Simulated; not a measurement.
# Decaying states in the gap of WSe2F2

A new crystal, WSe2F2: structure, gap and complex bands. It is built by putting Se for O in the WO2F2 structure of space group Cmcm, with the volume rescaled by atomic radii. The parent structure comes from the Materials Project.

Main program and level: unnamed code; r2SCAN DFT, plane waves, PAW files, in the first sound run; inputs show where later runs differ.

Most raw output is cut from this account.

The structure was built from a prototype and need not be the compound's stable phase.

### 1. Starting point

The structure is orthorhombic, space group Cmcm (No. 63). Conventional cell: a = 6.231 Å, b = 6.257 Å, c = 9.785 Å, α = 90.00°, β = 90.00°, γ = 90.00°. W has 4 Se at 2.01 to 2.42 Å and 2 F at 2.13 Å nearest. Se has 2 W at 2.01 to 2.42 Å nearest. Nearest to F lie 1 W at 2.13 Å. It derives from WO2F2. Se for O in the WO2F2 structure of space group Cmcm. Farther neighbours and most contacts between anions are not listed.

### 2. Cell and atoms at rest

The substituted atoms don't fit the parent's cell, so cell and atoms relax together. A small smearing keeps the run stable in case the gap closes on the way.

input.yaml

```yaml
crystal:
  lattice:
    - [3.1152508611, -3.1283540113, 0.0]
    - [3.1152508611, 3.1283540113, 0.0]
    - [0.0, 0.0, 9.7849810919]
  atoms:
    - { symbol: W, position: [0.68331245, 0.31668755, 0.25] }
    - { symbol: W, position: [0.31668755, 0.68331245, 0.75] }
    - { symbol: Se, position: [0.77133164, 0.72486839, 0.75] }
    - { symbol: Se, position: [0.72486839, 0.77133164, 0.25] }
    - { symbol: Se, position: [0.27513161, 0.22866836, 0.75] }
    - { symbol: Se, position: [0.22866836, 0.27513161, 0.25] }
    - { symbol: F, position: [0.75135881, 0.24864119, 0.03636658] }
    - { symbol: F, position: [0.75135881, 0.24864119, 0.46363342] }
    - { symbol: F, position: [0.24864119, 0.75135881, 0.53636658] }
    - { symbol: F, position: [0.24864119, 0.75135881, 0.96363342] }
kpoints:
  mp_grid: { grid: [6, 6, 2] }
scf:
  occupations: { method: gaussian, width: 0.03 }
hamiltonian:
  xc: r2scan
output:
  forces: true
  stress: true
relax:
  f_tol: 0.02
  max_steps: 60
  cell: {}
```

Launch:

```bash
$ dft run input.yaml --threads 2 --pin off --max-ram 4096MiB --backend cpu --events-out ev --progress --plain --runs-dir out
```

It took 9.2 min on 2 threads of Arm Neoverse V2, shared host; peak memory 1.3 GiB.

Relaxation path (22 of 26):

```
step  energy less that of the first step (eV)  largest force component (eV/Å)  pressure (GPa)  volume (Å³)
   1                                   0.0000                          8.8089           27.99       190.72
   2                                  -5.9445                          2.1993            6.81       205.16
   3                                  -7.5400                          2.6151           10.78       209.98
   5                                  -8.6905                          1.8851            0.77       206.82
   6                                  -8.9917                          1.2749           -1.40       204.87
   7                                  -9.5474                          0.2655            0.75       215.85
   8                                  -9.6580                          0.3746            0.51       221.24
   9                                  -9.7225                          0.3772            0.11       226.86
  11                                  -9.7503                          0.0262           -0.06       230.84
  12                                  -9.7504                          0.0049            0.04       231.52
  13                                  -9.7504                          0.0037            0.00       232.15
 14*                                  -9.8877                          0.0051            0.88       232.15
  15                                  -9.9593                          0.0830            0.48       241.02
  16                                 -10.0105                          0.3550            0.20       252.06
  18                                 -10.0488                          0.0722            0.01       266.60
  19                                 -10.0491                          0.0288            0.07       269.91
  20                                 -10.0492                          0.0087           -0.02       270.28
 21*                                 -10.0642                          0.0099            0.04       270.28
  22                                 -10.0658                          0.0299            0.03       273.67
  24                                 -10.0664                          0.0195            0.00       276.10
  25                                 -10.0668                          0.0065            0.02       275.83
 26*                                 -10.0682                          0.0066            0.02       275.83
```

Relaxation steps marked * repeat the geometry before them on a plane-wave basis chosen anew for their cell, so energy and pressure can jump there. Other such steps can lie between the rows shown.

Forces are held to the 8 operations that the run works with; a distortion that breaks them can't arise in this run.

| cell as run | before | after | change |
| --- | --- | --- | --- |
| a (Å) | 4.415 | 5.868 | +32.9 % |
| b (Å) | 4.415 | 5.868 | +32.9 % |
| c (Å) | 9.785 | 8.154 | -16.7 % |
| γ (°) | 90.24 | 100.80 | +11.7 % |
| volume (Å³/atom) | 19.07 | 27.58 | +44.6 % |

The atoms that moved most (Å, as changes of fractional coordinates times the final cell):

```
atom      dx      dy      dz  length
 Se4  -0.040  -0.297   0.000   0.300
 Se3  -0.040   0.297   0.000   0.300
 Se6   0.040  -0.297   0.000   0.300
 Se5   0.040   0.297   0.000   0.300
  W2   0.000  -0.258   0.000   0.258
  W1   0.000   0.258   0.000   0.258
 F10   0.000   0.041  -0.144   0.150
  F9   0.000   0.041   0.144   0.150
```

Numbers from this step:

* free energy: -45947.9745 eV
* Fermi energy: 3.919 eV
* pressure: 0.01562 GPa

The largest force component on a free atom ends at 0.0066 eV/Å.

### 3. Band edges

The energy window and the wavevectors of the next steps follow from the band edges, so these are searched first, off the mesh as well.

input.yaml

```yaml
crystal:
  lattice:
    - [3.7407350609, -4.5217152143, 0.0]
    - [3.7407350609, 4.5217152143, 0.0]
    - [0.0, 0.0, 8.1535464003]
  atoms:
    - { symbol: W, position: [0.6547941643, 0.3452058357, 0.25] }
    - { symbol: W, position: [0.3452058357, 0.6547941643, 0.75] }
    - { symbol: Se, position: [0.7331183322, 0.7524055594, 0.75] }
    - { symbol: Se, position: [0.7524055594, 0.7331183322, 0.25] }
    - { symbol: Se, position: [0.2475944406, 0.2668816678, 0.75] }
    - { symbol: Se, position: [0.2668816678, 0.2475944406, 0.25] }
    - { symbol: F, position: [0.7558450653, 0.2441549347, 0.0540252488] }
    - { symbol: F, position: [0.7558450653, 0.2441549347, 0.4459747512] }
    - { symbol: F, position: [0.2441549347, 0.7558450653, 0.5540252488] }
    - { symbol: F, position: [0.2441549347, 0.7558450653, 0.9459747512] }
kpoints:
  mp_grid: { grid: [6, 6, 4] }
  band_path: { path: [VBM, CBM], npoints: 30 }
scf:
  occupations: { method: fixed }
hamiltonian:
  xc: r2scan
output:
  eigenvalues: true
  write_potential: true
  write_density: true
  volumetric_format: npy
  elf: true
```

Run time: 1.8 min. Hardware: 2 threads; peak memory 1.6 GiB; 3.5 min of CPU time.

This step gave:

```
free energy         : -45947.9757 eV
Fermi energy        : 3.120 eV
gap on the k-mesh   : 1.598 eV
gap on path         : 1.598 eV, by band count; negative where bands overlap
direct gap on path  : 1.598 eV
edge places on path : 0, 0 1/A along the path
```

Levels at VBM (eV): -7.18, -7.16, -6.92, -6.89, -6.29, -6.16, -6.15, -6.02, -5.89, -5.69, -5.56, -5.41, -3.77, -3.64, -2.85, -2.75, -2.73, -2.48, -1.94, -1.69, -1.11, -0.73, -0.13, 0.00, 1.60, 1.71, 1.97, 2.63, 3.08, 3.48, 3.88, 3.89, 3.93, 4.02, 6.70, 7.39.

Valence density in the ac plane of the cell as run, not the conventional one, at fractional y = 0.244, with atoms of Se and F within 0.2 Å of it. It is the smooth field of the valence electrons, not physical close to the nuclei.

Ten steps, logarithmic in the rise over the least value, from '_' (0 e/Å³) to '@' (29 e/Å³), each cell a mean:
```
____________________..::--::____
________________________________
____....::....__________________
__..::====--..__________________
__::==%%%%++::..________________
__::++%%@@**::..________________
__..--****==::..________________
__....::::::..__________________
______......____________________
______________________......____
____________________::==++--..__
__________________..--**##**::__
__________________..--**##++::__
____....::..........::====--..__
__..::--==--::::::::----::..____
__..--##@@##--::--==++==::______
__..==%%@@%%==::--++++==::______
__..::++##++--::::--==--::..____
____..::--::::....::::----::..__
______........____..--++**++::__
__________________..--####**::__
____________________--++**++::__
```
Columns run along a (5.9 Å), rows up along c (8.2 Å). Atoms in or near the plane, at fractional coordinates: Se at (0.25, 0.75), Se at (0.27, 0.25), F at (0.76, 0.05), F at (0.76, 0.45).

Electrostatic potential energy in the ac plane of the cell as run, not the conventional one, at fractional y = 0.244, with atoms of Se and F within 0.2 Å of it. With pseudopotentials it is smooth inside the atoms' cores, unlike the true potential.

Ten even steps from '_' (-38 eV) to '@' (10 eV), each cell a mean:
```
@@@@@@@@@@@@@@@@@@@@@@%%##@@@@@@
@@@@@@@@@@@@@@@@@@@@@@@@@@@@@@@@
@@@@%%####%%@@@@@@@@@@@@@@@@@@@@
@@%%++++++++##@@@@@@@@@@@@@@@@@@
@@##++****++**%%@@@@@@@@@@@@@@@@
@@**++####++++%%@@@@@@@@@@@@@@@@
@@##++++++==**@@@@@@@@@@@@@@@@@@
@@@@##++++**%%@@@@@@@@@@@@@@@@@@
@@@@@@%%%%@@@@@@@@@@@@@@@@@@@@@@
@@@@@@@@@@@@@@@@@@@@@@@@@@@@@@@@
@@@@@@@@@@@@@@@@@@@@@@++--**@@@@
@@@@@@@@@@@@@@@@@@@@**____::%%@@
@@@@@@@@@@@@@@@@@@%%**____::%%@@
@@@@%%######%%@@%%##**==--**@@@@
@@%%**======**%%**==::==**%%@@@@
@@%%++**##**==**==______==##%%@@
@@##++**##**==**==______==##%%@@
@@%%++++**++++##++::..::++%%@@@@
@@@@%%**++**##%%##**++++**%%@@@@
@@@@@@%%%%%%@@@@%%%%**::__==@@@@
@@@@@@@@@@@@@@@@@@@@**____..%%@@
@@@@@@@@@@@@@@@@@@@@##::__--@@@@
```
Columns run along a (5.9 Å; values clipped at the 3rd and 97th percentile), rows up along c (8.2 Å). Atoms in or near the plane, at fractional coordinates: Se at (0.25, 0.75), Se at (0.27, 0.25), F at (0.76, 0.05), F at (0.76, 0.45).

ELF in the ac plane of the cell as run, not the conventional one, at fractional y = 0.244, with atoms of Se and F within 0.2 Å of it. It is the smooth field of the valence electrons, not physical close to the nuclei.

Values, 22 rows by 16 columns, each cell a mean:
```
0.01 0.05 0.12 0.16 0.16 0.12 0.06 0.02 0.01 0.16 0.53 0.73 0.77 0.69 0.41 0.06
0.08 0.38 0.57 0.64 0.64 0.59 0.43 0.17 0.02 0.02 0.16 0.36 0.40 0.28 0.08 0.01
0.41 0.69 0.77 0.79 0.79 0.78 0.72 0.52 0.14 0.01 0.01 0.05 0.06 0.03 0.01 0.06
0.67 0.79 0.81 0.76 0.74 0.79 0.79 0.69 0.36 0.05 0.00 0.00 0.00 0.00 0.03 0.28
0.75 0.81 0.76 0.49 0.41 0.68 0.80 0.74 0.48 0.11 0.01 0.00 0.00 0.01 0.09 0.46
0.76 0.82 0.73 0.37 0.29 0.62 0.80 0.75 0.50 0.12 0.01 0.00 0.00 0.01 0.11 0.49
0.72 0.81 0.79 0.65 0.61 0.76 0.80 0.73 0.44 0.08 0.01 0.00 0.00 0.01 0.06 0.39
0.56 0.76 0.80 0.80 0.80 0.80 0.77 0.63 0.24 0.02 0.00 0.01 0.01 0.01 0.01 0.14
0.20 0.55 0.70 0.74 0.75 0.71 0.60 0.33 0.05 0.01 0.06 0.17 0.21 0.12 0.02 0.01
0.02 0.16 0.32 0.38 0.38 0.31 0.19 0.05 0.01 0.08 0.37 0.59 0.64 0.53 0.24 0.03
0.01 0.02 0.04 0.05 0.05 0.04 0.03 0.01 0.02 0.27 0.66 0.80 0.81 0.78 0.58 0.16
0.01 0.02 0.09 0.15 0.18 0.19 0.16 0.07 0.05 0.37 0.75 0.74 0.65 0.80 0.72 0.28
0.02 0.16 0.47 0.61 0.64 0.63 0.57 0.33 0.10 0.29 0.69 0.70 0.62 0.78 0.70 0.23
0.06 0.49 0.76 0.80 0.79 0.77 0.76 0.60 0.20 0.14 0.36 0.63 0.73 0.73 0.50 0.09
0.25 0.74 0.83 0.80 0.73 0.74 0.77 0.65 0.28 0.30 0.34 0.27 0.29 0.32 0.17 0.03
0.49 0.82 0.83 0.59 0.31 0.46 0.71 0.60 0.35 0.61 0.71 0.57 0.25 0.09 0.05 0.05
0.53 0.83 0.83 0.52 0.20 0.37 0.69 0.59 0.36 0.65 0.75 0.65 0.31 0.09 0.04 0.06
0.37 0.79 0.84 0.72 0.56 0.63 0.75 0.63 0.31 0.47 0.54 0.38 0.21 0.16 0.09 0.04
0.14 0.63 0.81 0.81 0.78 0.77 0.77 0.64 0.24 0.17 0.26 0.42 0.56 0.57 0.34 0.05
0.03 0.31 0.65 0.74 0.74 0.73 0.69 0.48 0.14 0.20 0.57 0.72 0.71 0.78 0.63 0.16
0.01 0.06 0.23 0.36 0.42 0.42 0.36 0.17 0.07 0.36 0.74 0.69 0.57 0.78 0.73 0.28
0.01 0.01 0.02 0.03 0.04 0.05 0.04 0.02 0.04 0.35 0.73 0.80 0.77 0.81 0.68 0.24
```
Columns run along a (5.9 Å), rows up along c (8.2 Å). Atoms in or near the plane, at fractional coordinates: Se at (0.25, 0.75), Se at (0.27, 0.25), F at (0.76, 0.05), F at (0.76, 0.45).

The searched edges give 1.60 eV, as on the mesh.

### 4. Complex bands

This step: r2SCAN DFT, plane waves, PAW files; complex bands by layer matching along the plane's normal.

The same crystal is laid in a cell whose first two vectors span the (001) plane (indices of the standard conventional cell, whose axes can be ordered otherwise than in the bulk input). At fixed energy and wavevector in the plane the solver finds all kz, real and complex. A few wavevectors are listed, (0, 0), (-0.5, -0.5) and (0.5, 0) in units of the plane's reciprocal vectors; the slowest state needn't be among them.

Edit input.yaml of step 3 so:

```diff
@@ -2,5 +2,5 @@
   lattice:
-    - [3.7407350609, -4.5217152143, 0.0]
-    - [3.7407350609, 4.5217152143, 0.0]
-    - [0.0, 0.0, 8.1535464003]
+    - [5.86847572, 0.0, 0.0]
+    - [-1.099571676, 5.764542428, 0.0]
+    - [0.0, 0.0, 8.1535464]
   atoms:
@@ -17,4 +17,3 @@
 kpoints:
-  mp_grid: { grid: [6, 6, 4] }
-  band_path: { path: [VBM, CBM], npoints: 30 }
+  mp_grid: { grid: [4, 4, 4] }
 scf:
@@ -25,5 +24,6 @@
   eigenvalues: true
-  write_potential: true
-  write_density: true
-  volumetric_format: npy
-  elf: true
+  transmission:
+    leads: [[0, 0]]
+    kpoints: [[0.0, 0.0], [-0.5, -0.5], [0.5, 0.0]]
+    e_range: [-1.0, 2.6]
+    de: 0.07
```

Wall time 4.1 min (2 threads); peak memory 1.9 GiB; 7.1 min of CPU time.

Numbers from this step:

- free energy: -45947.9756 eV
- level to which the leads are filled: 0.7992 eV from the Fermi level
- decay constant at the filling level, zone centre: 0.3744 Å⁻¹
- decay constant at the filling level, slowest listed point: 0.3744 Å⁻¹

K parallel (0, 0); values up to 1.5 1/Å, a degenerate pair printed once or twice; energies at which all values exceed this have no row. The Im kz of the slowest decaying states by energy, zero at the highest filled level on the SCF mesh:

```
energy (eV)  decay 1 (Å⁻¹)  decay 2 (Å⁻¹)  decay 3 (Å⁻¹)  decay 4 (Å⁻¹)
      -1.00          0.136          0.605          0.711          0.875
      -0.86          0.107          0.204          0.459          0.714
      -0.72          0.176          0.296          0.405          0.580
      -0.58          0.219          0.334          0.575          0.660
      -0.44          0.252          0.368          0.653          0.702
      -0.30          0.278          0.399          0.703          0.711
      -0.16          0.298          0.427          0.707          0.740
      -0.02          0.316          0.452          0.702          0.765
       0.12          0.331          0.476          0.697          0.776
       0.26          0.343          0.499          0.690          0.783
       0.40          0.353          0.522          0.683          0.789
       0.54          0.362          0.545          0.674          0.792
       0.68          0.369          0.570          0.665          0.792
       0.89          0.377          0.613          0.648          0.785
       1.03          0.380          0.636          0.650          0.773
       1.17          0.383          0.623          0.725          0.745
       1.31          0.383          0.608          0.709          0.740
       1.45          0.383          0.592          0.661          0.757
       1.59          0.380          0.586          0.754          0.776
       1.73          0.375          0.530          0.660          0.797
       1.87          0.360          0.366          0.521          0.539
       2.01          0.346          0.393          0.495          0.831
       2.15          0.174          0.275          0.464          0.842
       2.29          0.379          0.427          0.843          0.848
       2.43          0.381          0.423          0.808          0.849
       2.57          0.324          0.397          0.497          0.761
```

K parallel (-0.5, -0.5); values up to 1.5 1/Å, a degenerate pair printed once or twice; energies at which all values exceed this have no row. The Im kz of the slowest decaying states by energy, zero at the highest filled level on the SCF mesh:

```csv
energy (eV),decay 1 (Å⁻¹),decay 2 (Å⁻¹),decay 3 (Å⁻¹),decay 4 (Å⁻¹)
-1.00,0.201,0.736,0.836,0.943
-0.86,0.295,0.766,0.807,0.934
-0.72,0.0327,0.356,0.774,0.800
-0.58,0.146,0.402,0.735,0.845
-0.44,0.199,0.435,0.688,0.902
-0.30,0.236,0.458,0.550,0.697
-0.16,0.240,0.266,0.468,0.754
-0.02,0.290,0.451,0.772,0.840
0.12,0.310,0.432,0.779,0.823
0.26,0.327,0.500,0.779,0.808
0.40,0.341,0.542,0.774,0.794
0.54,0.354,0.573,0.764,0.779
0.68,0.365,0.597,0.750,0.764
0.89,0.379,0.627,0.719,0.740
1.03,0.387,0.644,0.691,0.720
1.17,0.393,0.655,0.661,0.697
1.31,0.399,0.608,0.636,0.679
1.45,0.404,0.454,0.549,0.699
1.59,0.121,0.407,0.473,0.720
1.73,0.219,0.376,0.402,0.742
1.87,0.243,0.420,0.599,0.764
2.01,0.419,0.628,0.784,0.921
2.15,0.420,0.627,0.802,0.977
2.29,0.421,0.614,0.817,0.979
2.43,0.421,0.593,0.830,0.967
2.57,0.420,0.567,0.840,0.948
```

K parallel (0.5, 0); values up to 1.5 1/Å, a degenerate pair printed once or twice; energies at which all values exceed this have no row. The Im kz of the slowest decaying states by energy, zero at the highest filled level on the SCF mesh:

```
energy (eV)  decay 1 (Å⁻¹)  decay 2 (Å⁻¹)  decay 3 (Å⁻¹)  decay 4 (Å⁻¹)
      -1.00          0.181          0.666          0.702          0.756
      -0.79          0.289          0.691          0.822           1.07
      -0.65          0.139          0.259          0.331          0.704
      -0.44          0.220          0.404          0.483          0.719
      -0.30          0.255          0.435          0.552          0.727
      -0.09          0.295          0.480          0.614          0.735
      -0.02          0.306          0.494          0.629          0.737
       0.05          0.316          0.509          0.642          0.739
       0.26          0.341          0.552          0.671          0.741
       0.40          0.355          0.585          0.683          0.739
       0.61          0.373          0.647          0.695          0.725
       0.82          0.386          0.703          0.716          0.836
       0.96          0.394          0.710          0.752          0.756
       1.17          0.403          0.702          0.779          0.793
       1.31          0.409          0.669          0.683          0.791
       1.52          0.424          0.506          0.648          0.808
       1.66          0.409          0.616          0.815          0.891
       1.87          0.179          0.391          0.473          0.613
       2.01          0.289          0.388          0.601          0.798
       2.22          0.191          0.332          0.572          0.752
       2.36          0.405          0.546          0.722          0.887
       2.57          0.102          0.408          0.495          0.516
```

At the listed wavevectors the last open channel is at -0.02 eV and the next at +1.66 eV on the grid. At +0.82 eV, the grid energy nearest the filling level (the middle of the gap on the SCF mesh), the slowest state at the listed wavevectors decays with κ = 0.374 Å⁻¹, its amplitude falling by e over 2.7 Å. Through 1 nm of this crystal that state's transmission falls by exp(−2 × 0.374 Å⁻¹ × 10 Å) = 5.6e-4.

### 5. Band edges at another level, cutoff 420 eV

This step: PBE DFT, plane waves, PAW files.

The edges again with PBE, at the same atoms. Against that run the cutoff is 420 eV against 500.

Edit input.yaml of step 4 so:

```diff
@@ -2,5 +2,5 @@
   lattice:
-    - [5.86847572, 0.0, 0.0]
-    - [-1.099571676, 5.764542428, 0.0]
-    - [0.0, 0.0, 8.1535464]
+    - [3.7407350609, -4.5217152143, 0.0]
+    - [3.7407350609, 4.5217152143, 0.0]
+    - [0.0, 0.0, 8.1535464003]
   atoms:
@@ -17,3 +17,4 @@
 kpoints:
-  mp_grid: { grid: [4, 4, 4] }
+  mp_grid: { grid: [6, 6, 4] }
+  band_path: { path: [VBM, CBM], npoints: 30 }
 scf:
@@ -21,9 +22,4 @@
 hamiltonian:
-  xc: r2scan
+  xc: pbe
 output:
   eigenvalues: true
-  transmission:
-    leads: [[0, 0]]
-    kpoints: [[0.0, 0.0], [-0.5, -0.5], [0.5, 0.0]]
-    e_range: [-1.0, 2.6]
-    de: 0.07
```

Wall time 61 s (2 threads); peak memory 0.86 GiB; 2 min of CPU time.

This step gave:

| Property | Result |
| --- | --- |
| free energy | -45880.6873 eV |
| Fermi energy | 3.456 eV |
| gap on the k-mesh | 1.409 eV |
| gap on path | 1.409 eV, by band count; negative where bands overlap |
| direct gap on path | 1.409 eV |

Levels at VBM (eV): -6.95, -6.93, -6.67, -6.64, -6.05, -5.94, -5.94, -5.78, -5.65, -5.44, -5.33, -5.17, -3.66, -3.52, -2.77, -2.61, -2.58, -2.40, -1.88, -1.63, -1.08, -0.71, -0.13, 0.00, 1.41, 1.52, 1.77, 2.43, 2.80, 3.19, 3.56, 3.62, 3.65, 3.69, 6.18, 6.79.

The searched edges give 1.41 eV, as on the mesh.

For the gap on the k-mesh, step 3 gave 1.60 eV; this run, with PBE and cutoff 420 eV, gives 1.41 eV.

(Part 1 of 2 ends here.)

[Logs are printed without paths, hosts, clocks, repeated set-up lines and the standing remarks that a program may print on its own settings, such as how far it seeks lower states.]

[Hosts, paths, dates, database ids (printed as entryN), source tags and the programs' standing remarks are cut or masked in the printed files.]

[New means built here by substitution; the compound itself may be known and measured.]
